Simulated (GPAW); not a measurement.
## Ag chain with two Co atoms in line: current against bias, fitted and tested on a withheld row

System: Ag chain with two Co atoms in line, 14 Ag and 2 Co in the cell. Cell as run: a = 9.000, b = 9.000, c = 41.531 Å, angles 90.0, 90.0, 90.0°, 16 atoms. From the study “A Ag chain with two Co atoms in line: relaxation, then transmission at several levels”.

Method: GPAW LCAO, PAW setups; relaxation of the junction within the symmetry of its start, lead ends held; GPAW LCAO, PAW setups; Landauer transmission from Green's functions with principal layers (ASE), zero bias (GPAW 26.7.0). Settings shared by all rows: DZP basis, PBE, grid spacing 0.18 Å, smearing width 0.1 eV, energies (-2, 2, 0.025) eV, broadening 0.0001 eV, 1×1×2 SCF mesh, 11 k-points along the leads, period 10.64 Å, temperature 300 K, collinear spin, starting moments on Co, summing to 4 μB. The leads kept an estimated spacing and the cell its length, so the junction may be under some tension or compression. The geometry comes from the orbital basis, which tends to overbind, and kept the symmetry of the start, so a structure of lower symmetry may lie lower. The currents use the zero-bias T(E) throughout, which holds only while the bias is small against the distance to the nearest feature. One magnetic start was tried; another order may lie lower.

Current through one cell, from the zero-bias transmission. not self-consistent under bias; the bias window is split evenly.

The table, with one value held back:

```
bias (V)  current (μA)
     0.1           7.6
     0.2          15.3
     0.5          38.2
       1             ?
     1.5         114.7
       2         152.1
```

Fit the rows given and predict the current at bias = 1 V.

**Law.** With a transmission fixed at zero bias and a window split evenly, the current is odd in the bias: the first term is the conductance and the next ones follow the change of the transmission across the window. In symbols, I = c1 V + c3 V³ + c5 V⁵, with current in μA.

**Fit.** Least squares on 5 rows gives c1 = 76.36, c3 = 0.20798 and c5 = -0.07136.

```
bias (V)  computed     fit  computed − fit
     0.1       7.6    7.64           -0.04
     0.2      15.3   15.27            0.03
     0.5      38.2   38.20            0.00
     1.5     114.7  114.70            0.00
       2     152.1  152.10            0.00
```

In this fit the linear term is a conductance of 0.986 G₀ (G₀ = 77.48 μS).

**Prediction.** At bias = 1 V the law predicts 76.50 μA. The computed value is 76.5 μA, within one unit of its last digit of the prediction. The row lies between fitted rows, so this is an interpolation. The miss is of the size of the rounding of the printed values.

Measured cost: 5.4 min on 1 thread of Arm Neoverse V1, shared host (GPAW, transmission, PBE, LCAO, spin-polarised, CoAg7, 16 atoms, k-mesh 1×1×2, basis dzp, transverse mesh 1×1).

[Logs are printed without paths, hosts, clocks, repeated set-up lines and the standing remarks that a program may print on its own settings, such as how far it seeks lower states.]

[Hosts, paths, dates, database ids (printed as entryN), source tags and the programs' standing remarks are cut or masked in the printed files.]
